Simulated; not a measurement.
# Calculated records

```json
{"subject": "NaSrSCl, from a guessed structure to a relaxed one", "lattice_ang": [[4.5043, 0.0, -0.0], [0.0, 4.5043, -0.0], [-0.0, -0.0, 10.0636]], "atoms": [["Sr", 0.5, 1.0, 0.1829], ["Sr", 1.0, 0.5, 0.8171], ["Cl", 1.0, 1.0, 0.0], ["Cl", 0.5, 0.5, 1.0], ["S", 0.5, 0.0, 0.6678], ["S", 0.0, 0.5, 0.3322], ["Na", 0.0, 0.0, 0.5], ["Na", 0.5, 0.5, 0.5]], "method": "DFT, PBE, plane-wave PAW, files of the set soft_1, scalar-relativistic, no spin, cell and ions relaxed at zero pressure; PAW set soft_1 (and 1 further level or step)", "program": "unnamed code", "settings_of_one_run": "cutoff 420 eV, 6×6×3 k-mesh, Fermi-Dirac occupations, smearing width 0.05 eV, PAW set soft 1", "cost": "2 runs, 28 s in all on 4 threads of Arm Neoverse V1, shared host (the runs of this entry)", "results": {"space_group_relaxed": "P4/nmm", "conventional_cell": "a = 4.504, b = 4.504, c = 10.064 Å; α = 90.0°, β = 90.0°, γ = 90.0°", "volume_per_atom": "25.52 Å³ (guess 22.79)"}}
```

[Logs are printed without paths, hosts, clocks, repeated set-up lines and the standing remarks that a program may print on its own settings, such as how far it seeks lower states.]

[Hosts, paths, dates, database ids (printed as entryN), source tags and the programs' standing remarks are cut or masked in the printed files.]
